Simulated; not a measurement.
## (BP)2(AlN)1 [001] superlattice, started as zinc blende: phonon inputs changed

Aim: a phonon run on (BP)2(AlN)1 [001] superlattice, started as zinc blende at the usual settings, then tests of other inputs against it.

Method: DFT PBEsol, scalar-relativistic, plane waves, PAW.

Report form: the programs' logs are mostly left out.

The structure was built from a prototype and need not be the compound's stable phase.

## Step 1: Starting point

It takes space group Imm2 (No. 44, orthorhombic). The conventional cell has a = 3.099 Å, b = 3.224 Å, c = 13.799 Å, α = 90.00°, β = 90.00°, γ = 90.00°. Nearest to Al lie 2 N at 1.89 Å and 2 P at 2.31 Å. B has 2 N at 1.76 Å and 2 P at 1.96 Å nearest. Nearest to B lie 4 P at 1.93 to 1.94 Å. N has 2 B at 1.76 Å and 2 Al at 1.89 Å nearest. Nearest to P lie 4 B at 1.93 to 1.96 Å. P has 2 B at 1.94 Å and 2 Al at 2.31 Å nearest. Farther neighbours and most contacts between anions are not listed.

## Step 2: Linear response at the zone centre

The cell comes from relaxations at this level that are not shown. The zone centre is the only wavevector solved here; it holds the modes that light can see, as far as symmetry allows. No field response is asked, since the mesh shows no gap.

Input file input.yaml:

```yaml
crystal:
  lattice:
    - [2.2797130241, 2.2797130241, 0.0]
    - [-2.1910097814, 2.1910097814, 0.0]
    - [2.2353614027, 0.0443516214, 6.8993021203]
  atoms:
    - { symbol: Al, position: [0.6400392196, 0.3599607804, 0.7199215608] }
    - { symbol: B, position: [0.0076679753, -0.0076679753, -0.0153359507] }
    - { symbol: B, position: [0.3429475267, 0.6570524733, 0.3141049466] }
    - { symbol: "N", position: [0.0683177609, 0.4316822391, 0.8633644783] }
    - { symbol: P, position: [0.4264180325, 0.0735819675, 0.1471639351] }
    - { symbol: P, position: [0.7646094851, 0.7353905149, 0.4707810299] }
kpoints:
  mp_grid: { grid: [12, 12, 12] }
hamiltonian:
  xc: pbesol
scf:
  occupations: { method: methfessel_paxton, width: 0.2 }
output:
  eigenvalues: true
phonons:
  method: dfpt
```

On the command line:

```sh
$ dft run input.yaml --threads 8 --pin off --max-ram 14336MiB --backend cpu --events-out ev --progress --plain --runs-dir out
```

It took 2.7 min on 8 threads of Intel Xeon Platinum 8488C (Sapphire Rapids), shared host; peak memory 3.7 GiB.

Numbers from this step:

- volume per atom: 11.49 Å³
- gap on the k-mesh: 0 eV
- sum-rule residual before enforcement: 4.27e-5 eV/Å²
- point group: mm2
- highest optical mode at the zone centre (no LO-TO term): 806.7 cm⁻¹
- lowest optical zone-centre mode: -179.3 cm⁻¹

Patterns of degenerate modes are one choice out of their space. Modes at Γ, with each element's share of the kinetic energy (negative means imaginary):

```csv
mode,frequency (cm⁻¹),symmetry,Al %,B %,N %,P %
1,-179.3,B1,0,57,43,0
2,0.0,acoustic,22,17,11,50
3,0.0,acoustic,22,17,11,50
4,0.0,acoustic,22,17,11,50
5,188.8,B1,20,11,9,60
6,215.2,B2,37,12,13,38
7,272.4,B2,14,16,3,67
8,333.1,B1,14,33,24,30
9,394.2,B1,44,9,13,33
10,406.8,A1,45,7,0,47
11,441.2,A1,10,13,20,56
12,601.8,A1,22,13,39,25
13,690.2,B2,21,25,43,11
14,752.9,B2,3,67,12,19
15,760.1,B1,0,72,0,27
16,788.5,A1,0,83,2,15
17,791.4,A1,1,66,27,7
18,806.7,B2,4,63,18,16
```

Displacements in mode 1 (-179.3 cm⁻¹), the largest set to 1:
```
Al1 -0.05  0.05  0.00
B2   1.00 -1.00  0.00
B3   0.03 -0.03  0.00
N4  -0.76  0.76  0.00
P5   0.02 -0.02  0.00
P6   0.01 -0.01  0.00
```

Displacements in mode 8 (333.1 cm⁻¹), the largest set to 1:
```
Al1  0.49 -0.49  0.00
B2   1.00 -1.00  0.00
B3  -0.65  0.65  0.00
N4   0.90 -0.90  0.00
P5  -0.50  0.50  0.00
P6  -0.46  0.46  0.00
```

Before it was imposed, the acoustic sum rule was missed by 4.3e-5 eV/Å². Small misses are needed for a sound result but don't prove that mesh and cutoff are converged. The lowest optical mode is imaginary, 179.3i cm⁻¹, so the energy falls along it.

## Step 3: Test: Fermi-Dirac smearing 1 eV

The change under test: Fermi-Dirac smearing 1 eV. Smearing changes how the states near the Fermi level or the gap screen a displacement. Against the base run the input also has a 2×2×2 q mesh and a cap on SCF iterations.

input.yaml, the sections that differ from step 2:

```yaml
scf:
  occupations: { method: fermi_dirac, width: 1.0 }
  max_iter: 90
phonons:
  method: dfpt
  qmesh: [2, 2, 2]
  temperatures: { t_max: 1000, t_step: 50 }
  qpath:
    path:
      - [[0.0, 0.0, 0.0], [0.0, 0.0, -0.5], [0.0, -0.47478736, -0.26260632]]
      - [[0.0, -0.52521264, 0.26260632], [0.0, 0.0, 0.0], [-0.52729544, 0.0, -0.26364772]]
      - [[-0.47270456, 0.0, -0.73635228], [0.0, 0.0, -0.5]]
      - [[0.0, 0.0, 0.0], [0.0, -0.5, 0.0], [-0.5, -0.5, -0.25], [-0.5, 0.0, -0.5], [0.0, 0.0, 0.0], [-0.5, -0.5, 0.0], [-0.5, -0.5, -0.25]]
    npoints: 10
# crystal, kpoints, hamiltonian, output: as in step 2
```

The job ended after 7 min (8 threads; peak memory 3.9 GiB).

The run was cut off at the time limit after its SCF cycle had converged; no result of it is taken.

The program's message: “Warning: rende”

The fault put into the input: a smearing of electronvolts.

## Step 4: Test: Gaussian smearing 0.01 eV

The change under test: Gaussian smearing 0.01 eV. Smearing changes how the states near the Fermi level or the gap screen a displacement. Against the base run the input also has a 2×2×2 q mesh.

Edit input.yaml of step 3 so:

```diff
@@ -17,4 +17,3 @@
 scf:
-  occupations: { method: fermi_dirac, width: 1.0 }
-  max_iter: 90
+  occupations: { method: gaussian, width: 0.01 }
 output:
```

Wall time 7 min (8 threads); peak memory 2.7 GiB.

The run was cut off at the time limit after its SCF cycle had converged; no result of it is taken.

The program's message: “Warning: rende”

## Step 5: Summary of results

| Property | Result |
| --- | --- |
| highest optical mode at the zone centre (no LO-TO term), base | 807 cm⁻¹ |
| lowest optical zone-centre mode, base | -179 cm⁻¹ |

**Reading.** With Fermi-Dirac smearing 1 eV the run was stopped at its time limit after 421 s, which says nothing on the setting. With Gaussian smearing 0.01 eV the run was stopped at its time limit after 420 s, which says nothing on the setting. The base run itself has imaginary modes: it ran to its end, but the structure is not a minimum. With no gap, or one that is small against the smearing, the frequencies hang on the k mesh and the smearing, most of all near Kohn anomalies. The starting cell was built on a prototype and not taken from a measurement, so the phase need not exist. These are harmonic frequencies at zero temperature: anharmonic shifts, linewidths and thermal expansion are left out.

[Logs are printed without paths, hosts, clocks, repeated set-up lines and the standing remarks that a program may print on its own settings, such as how far it seeks lower states.]

[Hosts, paths, dates, database ids (printed as entryN), source tags and the programs' standing remarks are cut or masked in the printed files.]
